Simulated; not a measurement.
# Scatterers in a linear Tc chain, part 6 of 6

Which defect blocks the current most, and in which spin?

DFT RPBE, plane waves, PAW; relaxation of a chain's period (the session's first sound run).

So far, transmission at the energy nearest the Fermi level, one spin: step 5 (transmission, 13 atoms, defect S set into the chain) 0.613; step 8 (transmission between the leads, 14 atoms, defect HH set into the chain) 1.04; step 11 (transmission, 12 atoms, defect one Tc replaced by Te) 1.19.

## Step 13: A repeat with changed settings: hamiltonian.xc = "revpbe"

This step: DFT revPBE, plane waves, PAW; transmission of a junction in a chain; changed: hamiltonian.xc = "revpbe".

System of this step: linear Tc chain, S set into the chain. The cell holds 13 atoms: 12 Tc and 1 S. Cell: a = 7.500 Å, b = 7.500 Å, c = 28.225 Å, α = 90.0°, β = 90.0°, γ = 90.0°. Regions: held atoms, 7 atoms (7 Tc); free atoms, 6 atoms (5 Tc and 1 S). Vacuum lies along a and b. The structure's axis is c.

The atoms of the transmission run (S set into the chain) are kept and the input is varied, to see whether the result depends on it. The ELF is not written this time.

Contents of input.yaml:

```yaml
crystal:
  lattice:
    - [7.5, 0.0, 0.0]
    - [0.0, 7.5, 0.0]
    - [0.0, 0.0, 28.2248045089]
  atoms:
    - { symbol: Tc, position: [0.5, 0.5, 0.0] }
    - { symbol: Tc, position: [0.5, 0.5, 0.077269518] }
    - { symbol: Tc, position: [0.5, 0.5, 0.154539036] }
    - { symbol: Tc, position: [0.5, 0.5, 0.231808554] }
    - { symbol: Tc, position: [0.5, 0.5, 0.3036102235] }
    - { symbol: Tc, position: [0.5, 0.5, 0.389173784] }
    - { symbol: Tc, position: [0.5, 0.5, 0.4583841559] }
    - { symbol: Tc, position: [0.5, 0.5, 0.6173577047] }
    - { symbol: Tc, position: [0.5, 0.5, 0.687092599] }
    - { symbol: Tc, position: [0.5, 0.5, 0.768191446] }
    - { symbol: Tc, position: [0.5, 0.5, 0.845460964] }
    - { symbol: Tc, position: [0.5, 0.5, 0.922730482] }
    - { symbol: S, position: [0.5, 0.5, 0.5377687988] }
kpoints:
  mp_grid: { grid: [1, 1, 5] }
scf:
  occupations: { method: fermi_dirac, width: 0.05 }
hamiltonian:
  xc: revpbe
output:
  transmission:
    e_range: [-2, 2]
    de: 0.035
    kmesh: [1, 1]
    reduced_basis: true
    leads: [[11, 0]]
  dos: { projected: true, e_range: [-4, 3] }
  write_potential: true
  write_density: true
  volumetric_format: npy
```

Run with:

```sh
$ dft run input.yaml --threads 4 --pin off --max-ram 8192MiB --backend cpu --events-out ev --progress --plain --runs-dir out
```

Numbers of over 12 decimals in the logs are rounded to 6 here.

What it wrote:

```text
[...]
Crystal: 13 atoms, lattice volume = 1587.645 Å³
Basis set: ecut = 500 eV, 40439 PW (Γ)
Bands: 112, of which v1, the nominal top of the filled ones, is band 93 counted from 1 (92 counted from 0)
Symmetry: 8 space group operations
[...]
k-points: 3 of 5 (time reversal used)
[...]
SCF iter   1: F=—  HF=-65707.470978 eV  |F-HF|=—  |Δ(HF+E_count)|=         —  Δρ=3.84e-2  dr2=8.22e1  ethr=3.10e-3  ⟨swp⟩=6.7  Hψ=1298  notcnv=0
[...]
SCF iter  17: F=-65694.862684 eV  HF=-65694.862685 eV  |F-HF|=3.16e-8  |Δ(HF+E_count)|=   1.21e-8  Δρ=9.52e-7  dr2=3.85e-8  ethr=5.38e-11  ⟨swp⟩=4.7  Hψ=791  notcnv=0
SCF 1 converged in 17 iterations: F = -65694.862684 eV  dr2 = 3.85e-8
[...]
transmission: 38 of 228 steps passed
transmission: 76 of 228 steps passed
[...]
transmission: 228 of 228 steps passed
[...]
SCF converged after 17 iterations
Free energy (F): -65694.862684 eV
[...]
Internal energy: -65694.540893 eV  (E = F + TS)
E sigma→0 (E₀):  -65694.701789 eV
Entropy (-TS):   -0.321792 eV (-24.753 meV/atom)
Fermi energy:    -1.438715 eV
[...]
--- Band table (eV) ---
  k-point 0: bands = [... 89 lower, -1.6835, -1.6318, -1.4691, -1.4691, -1.4574, -1.4543, -1.4526, -1.3006, ... 15 higher]
  k-point 1: bands = [... 89 lower, -1.6817, -1.6120, -1.4618, -1.4567, -1.3974, -1.3838, -1.3838, -1.2960, ... 15 higher]
  k-point 2: bands = [... 89 lower, -1.6788, -1.5904, -1.4686, -1.4631, -1.2889, -1.2856, -1.2856, -1.2313, ... 15 higher]
--- Transmission ---
  basis      : 593 plane waves across, 38 finite elements along
  points     : 1, standing for a mesh of 1 x 1
[...]
filled         : 29.7 meV over the level at which it is neutral
    channels       : 6.000000e0 a spin
[...]
junction   : crystal 0 to crystal 0, 0.54 to 26.59 Å
    transmission   : 6.178019e-1 a spin
[...]
conductance    : 8.5599e13 S/m² at 300 K (8.5667e13 on every other energy)
[...]
resistance     : 1.0472e-2 Ω µm² beyond half of each lead's own
```

It took 73 s on 4 threads of Arm Neoverse V2, shared host; peak memory 3.2 GiB; 4.5 min of CPU time.

This step gave:

| Property | Result |
| --- | --- |
| energy at zero smearing | -65694.7018 eV |
| transmission at the energy nearest the Fermi level, one spin | 0.6178 |
| step of the lead's Hamiltonian | 25.2 meV |
| conductance of the junction | 0.6214 G₀ |

Table of transmission, one spin by energy, zero at the Fermi level:

```tsv
energy (eV)	transmission, one spin
-2.00	0.914
-1.90	0.541
-1.79	0.350
-1.69	0.249
-1.58	0.194
-1.48	0.193
-1.37	0.209
-1.23	0.226
-1.12	0.240
-1.02	0.255
-0.92	0.272
-0.81	0.292
-0.70	0.315
-0.60	0.342
-0.49	0.374
-0.39	0.411
-0.28	0.453
-0.18	0.504
-0.07	0.567
-0.01	0.618
0.07	0.669
0.17	0.730
0.28	0.799
0.38	0.887
0.48	0.989
0.59	1.10
0.69	1.22
0.80	1.33
0.91	1.43
1.01	1.52
1.11	1.58
1.22	1.61
1.25	1.61
1.36	1.60
1.47	1.57
1.57	1.53
1.68	1.49
1.78	1.46
1.89	1.42
1.99	1.38
```

The open channels of the lead, one spin by energy, zero at the Fermi level:

```tsv
energy (eV)	open channels of the lead, one spin
-2.00	3
-1.90	3
-1.79	3
-1.69	3
-1.58	3
-1.48	4
-1.37	5
-1.23	6
-1.12	6
-1.02	6
-0.92	6
-0.81	6
-0.70	6
-0.60	6
-0.49	6
-0.39	6
-0.28	6
-0.18	6
-0.07	6
-0.01	6
0.07	6
0.17	6
0.28	6
0.38	6
0.48	6
0.59	6
0.69	6
0.80	4
0.91	4
1.01	4
1.11	4
1.22	4
1.36	4
1.47	4
1.57	4
1.68	4
1.78	4
1.89	4
1.99	4
```

It took 73 s against 73 s for the run it varies, and the conductance is 0.621 G₀ against 0.616 G₀.

Side by side:

```tsv
quantity	this run	the run it varies	difference
transmission at the energy nearest the Fermi level, one spin	0.61780	0.61286	0.00494
conductance of the junction (G₀)	0.62144	0.61647	0.00497
```

## Step 14: Results

| Item | Value |
| --- | --- |
| conductance of the perfect wire | 6.00 G₀ |
| conductance, S set into the chain | 0.616 G₀ |
| thermopower, S set into the chain | -8.43 μV/K |
| conductance, HH set into the chain | 1.04 G₀ |
| thermopower, HH set into the chain | -1.21 μV/K |
| conductance, one Tc replaced by Te | 1.19 G₀ |
| thermopower, one Tc replaced by Te | 1.37 μV/K |

In words: The lowest conductance comes with S set into the chain (0.616 G₀) and the highest with one Tc replaced by Te (1.19 G₀). With S set into the chain, 10 % of the conductance of that run's own lead (6.00 G₀) is left, so it blocks most of the current. With HH set into the chain, 17 % of the conductance of that run's own lead (6.00 G₀) is left, so it blocks most of the current. With one Tc replaced by Te, 20 % of the conductance of that run's own lead (6.00 G₀) is left, so it blocks most of the current. Transport is coherent and elastic here: the atoms are frozen, so scattering by vibrations plays no part. The free region is short: held atoms still bear up to 3.1 eV/Å after a relaxation. Spin-orbit coupling is left out, which matters for the bands of heavy atoms. In 1 run the program finds the step of the lead's Hamiltonian too large, so longer leads may change the transmission. A junction with open d shells ran without spin, and none was tried there; atoms at the junction may want a moment. A cell with an odd number of electrons ran without spin; a level of the scatterer near the Fermi level could split if spin were allowed. The lead's cell of one atom keeps the chain straight and evenly spaced; a zigzag or dimerised form may lie lower.

[Logs are printed without paths, hosts, clocks, repeated set-up lines and the standing remarks that a program may print on its own settings, such as how far it seeks lower states.]

[Hosts, paths, dates, database ids (printed as entryN), source tags and the programs' standing remarks are cut or masked in the printed files.]
